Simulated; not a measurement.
# The 2H-WSTe bilayer (2H stacking) between two gates, part 3 of 3

How do the bands of the 2H-WSTe bilayer (2H stacking) follow a displacement field between two gates?

Plane-wave DFT, PBE-D3(BJ), built-in PAW.

So far, gap along the path (eV): step 3 (gated layer, displacement field 0, start network) 0.112; step 4 (displacement field 0.543 V/nm) 0.0888; step 5 (displacement field 1.09 V/nm) 0.0694; step 6 (displacement field 2.17 V/nm) 0.0382.

### 7. Gated layer, displacement field 4.34 V/nm

The input, input.yaml:

```yaml
crystal:
  lattice:
    - [3.3250437666, 0.0, 0.0]
    - [-1.6625218833, 2.8795723706, 0.0]
    - [0.0, 0.0, 50.4816778812]
  atoms:
    - { symbol: Te, position: [0.3333333333, 0.6666666667, 0.4021260951] }
    - { symbol: W, position: [0.0, 0.0, 0.4401567056] }
    - { symbol: S, position: [0.3333333333, 0.6666666667, 0.4696298567] }
    - { symbol: Te, position: [0.0, 0.0, 0.5303453163] }
    - { symbol: W, position: [0.3333333333, 0.6666666667, 0.5684165419] }
    - { symbol: S, position: [0.0, 0.0, 0.5978739049] }
  periodic: [true, true, false]
  symmetry: { detect: true }
kpoints:
  mp_grid: { grid: [24, 24, 1] }
  band_path:
    path: [[0, 0, 0], [0.5, 0, 0], [0.33333333, 0.33333333, 0], [0, 0, 0]]
    npoints: 16
hamiltonian:
  xc: pbe
  dispersion: d3bj
scf:
  occupations: { method: fermi_dirac, width: 0.02585 }
  convergence: { dr2_threshold: 1.0e-10 }
output:
  forces: true
  eigenvalues: true
  dos: { projected: true, e_range: [-3, 3], de: 0.01 }
  write_potential: true
  write_density: true
  volumetric_format: npy
  elf: true
external_charges:
  - { charge: 0, barrier: 10, axis: 3, height: 34.682, sigma: 0.25 }
  - { charge: -0.022979, axis: 3, height: 36.182, sigma: 0.5 }
  - { charge: 0, barrier: 10, axis: 3, height: 15.8, sigma: 0.25 }
  - { charge: 0.022979, axis: 3, height: 14.3, sigma: 0.5 }
```

Launch:

```
$ dft run input.yaml --threads 4 --pin off --max-ram 6144MiB --backend cpu --events-out ev --progress --plain --runs-dir out
```

Numbers of over 12 decimals in the logs are rounded to 6 here.

What it wrote:

```text
[...]
Crystal: 6 atoms, lattice volume = 483.347 Å³
Basis set: ecut = 420 eV, 9553 PW (Γ), exchange–correlation on 48×48×720 points (8 copies of the dense FFT grid, shifted against one another)
Bands: 44, of which v1, the nominal top of the filled ones, is band 36 counted from 1 (35 counted from 0)
Symmetry: 6 space group operations
[...]
k-points: 61 of 576 (time reversal used)
[...]
--- Band table (eV; the first three rows and the last of 61) ---
  k-point 0: bands = [... 32 lower, -5.3478, -5.3478, -5.2729, -4.4330, -3.0129, -3.0129, -2.2425, -1.9307, ... 4 higher]
  k-point 1: bands = [... 32 lower, -5.4540, -5.3757, -5.2470, -4.4486, -3.0285, -2.9900, -2.2855, -2.0200, ... 4 higher]
  k-point 2: bands = [... 32 lower, -5.6524, -5.4484, -5.2995, -4.4987, -3.0593, -2.9444, -2.6104, -2.0441, ... 4 higher]
  k-point 60: bands = [... 32 lower, -7.7507, -6.7035, -6.0053, -4.8104, -4.3057, -3.3744, -3.0904, -2.3988, ... 4 higher]
[key lines of the parts left out:]
SCF converged after 21 iterations
Free energy (F): -36538.253277 eV
Fermi energy:    -4.450814 eV
```

The job ended after 51 s (4 threads of AMD EPYC 9R14 (Zen 4), shared host; peak memory 1.6 GiB).

Running mean over a fixed 2.7 Å (it still follows the layers) of the planar mean; beyond a gate it holds the 10 eV model barrier. Electron's electrostatic potential energy less the Fermi level against z:

| z (Å) | electron's electrostatic potential energy less the Fermi level (eV) |
| --- | --- |
| 4 | 11.1 |
| 6 | 11.1 |
| 8 | 11.1 |
| 10 | 11.1 |
| 12 | 11.1 |
| 14 | 11.2 |
| 16 | 6.05 |
| 18 | 1.95 |
| 20 | -3.32 |
| 22 | -10.7 |
| 24 | -4.28 |
| 26 | -0.654 |
| 28 | -8.40 |
| 30 | -6.31 |
| 32 | 4.88 |
| 34 | 9.33 |
| 36 | 17.2 |
| 38 | 17.8 |
| 40 | 17.8 |
| 42 | 17.8 |
| 44 | 17.8 |
| 46 | 17.8 |

There is no gap.

### 8. The series together

This step: plane-wave DFT, PBE-D3(BJ), built-in PAW; response to a displacement field between two gates.

The potential behind each gate is read from every run and counted from the uncharged case.

Numbers from this step:

| Item | Value |
| --- | --- |
| electrostatic distance between the gates | 9.661 Å |
| geometric distance between the gates | 21.88 Å |

Electron's potential behind the upper gate less behind the lower, less the value without field. Step of the electron's potential energy between the gates against displacement field D/eps0:

| displacement field D/eps0 (V/nm) | step of the electron's potential energy between the gates (eV) |
| --- | --- |
| 0.00 | 0 |
| 0.54 | 0.536 |
| 1.09 | 1.07 |
| 2.17 | 2.12 |
| 4.34 | 4.20 |

The smaller of the gaps on the path and on the k-mesh, counted as 0 under 0.03 eV. Gap against displacement field D/eps0:

| displacement field D/eps0 (V/nm) | gap (eV) |
| --- | --- |
| 0.00 | 0.112 |
| 0.54 | 0.0888 |
| 1.09 | 0.0694 |
| 2.17 | 0.0382 |
| 4.34 | 0 |

By hand: 4.34 V/nm over the 21.88 Å between the sheets would give 9.50 V in vacuum; the run has 4.20 V, as over 9.67 Å.

### 9. The same run with other settings

This step: plane-wave DFT, PBE-D3(BJ), built-in PAW.

An input spoilt on purpose, to show how the run answers: it repeats the earlier run at 0.543 V/nm with scf.occupations from method: fermi_dirac, width: 0.02585 removed, and scf.max_iter set to 60.

input.yaml, the sections that differ from step 7:

```yaml
scf:
  convergence: { dr2_threshold: 1.0e-10 }
  max_iter: 60
output:
  forces: true
  eigenvalues: true
  write_potential: true
  write_density: true
  volumetric_format: npy
external_charges:
  - { charge: 0, barrier: 10, axis: 3, height: 34.682, sigma: 0.25 }
  - { charge: -0.002872, axis: 3, height: 36.182, sigma: 0.5 }
  - { charge: 0, barrier: 10, axis: 3, height: 15.8, sigma: 0.25 }
  - { charge: 0.002872, axis: 3, height: 14.3, sigma: 0.5 }
# crystal, kpoints, hamiltonian: as in step 7
```

What it wrote:

```text
Error: YAML parse error: `scf.occupations.method` is required: fixed only where the cell keeps a band gap throughout the run, explicit beside scf.occupations.values (under evaluate: without them), else a smearing such as fermi_dirac (scf.occupations.width is optional; its entry in the input reference gives the default)
```

Elapsed: 0.04 s, on 4 threads; peak memory 0.032 GiB.

The program refused the input before any cycle.

The program's message: “Error: YAML parse error: `scf.occupations.method` is required: fixed only where the cell keeps a band gap throughout the run, explicit beside scf.occupations.values (under evaluate: without them), els …”

The fault put into the input: no occupation method.

### 10. A changed input

An input spoilt on purpose, to show how the run answers: it repeats the earlier run at 0.543 V/nm with kpoints.mp_grid.kspacing to 0.3, and scf.max_iter set to 50.

input.yaml: that of step 9 with these lines changed.

```diff
@@ -15,3 +15,3 @@
 kpoints:
-  mp_grid: { grid: [24, 24, 1] }
+  mp_grid: { grid: [24, 24, 1], kspacing: 0.3 }
   band_path:
@@ -23,4 +23,5 @@
 scf:
+  occupations: { method: fermi_dirac, width: 0.02585 }
   convergence: { dr2_threshold: 1.0e-10 }
-  max_iter: 60
+  max_iter: 50
 output:
```

What it wrote:

```text
Error: invalid value for `kpoints.mp_grid.kspacing`: mutually exclusive with `grid` — set one or the other
```

It took 0.08 s on 4 threads; peak memory 0.1 GiB.

The input was rejected at the start.

The program's message: “Error: invalid value for `kpoints.mp_grid.kspacing`: mutually exclusive with `grid` — set one or the other”

The fault put into the input: a mesh and a spacing both set.

### 11. Summary of results

```yaml
gap_with_uncharged_gates: 0.112 eV
electrostatic_distance_between_the_gates: 9.66 Å
geometric_distance_between_the_gates: 21.9 Å
gap_at_4p34_v_nm: none
```

**Reading.** The gap of 0.11 eV is closed at 4.3 V/nm. The layers screen the field: the voltage is that of a vacuum gap 12.2 Å narrower than the real distance. The gates are charged sheets behind model barriers, not atoms. Gaps are the smaller of those on the path and on the mesh; band edges between these points would make them smaller still. Spin-orbit coupling is left out, which matters for the bands of elements this heavy.

[Logs are printed without paths, hosts, clocks, repeated set-up lines and the standing remarks that a program may print on its own settings, such as how far it seeks lower states.]

[Hosts, paths, dates, database ids (printed as entryN), source tags and the programs' standing remarks are cut or masked in the printed files.]

[Maps of the electrostatic potential energy from the program leave out the sawtooth potential of an applied field or a dipole correction, so their vacuum need not be flat; planar profiles and work functions include it.]
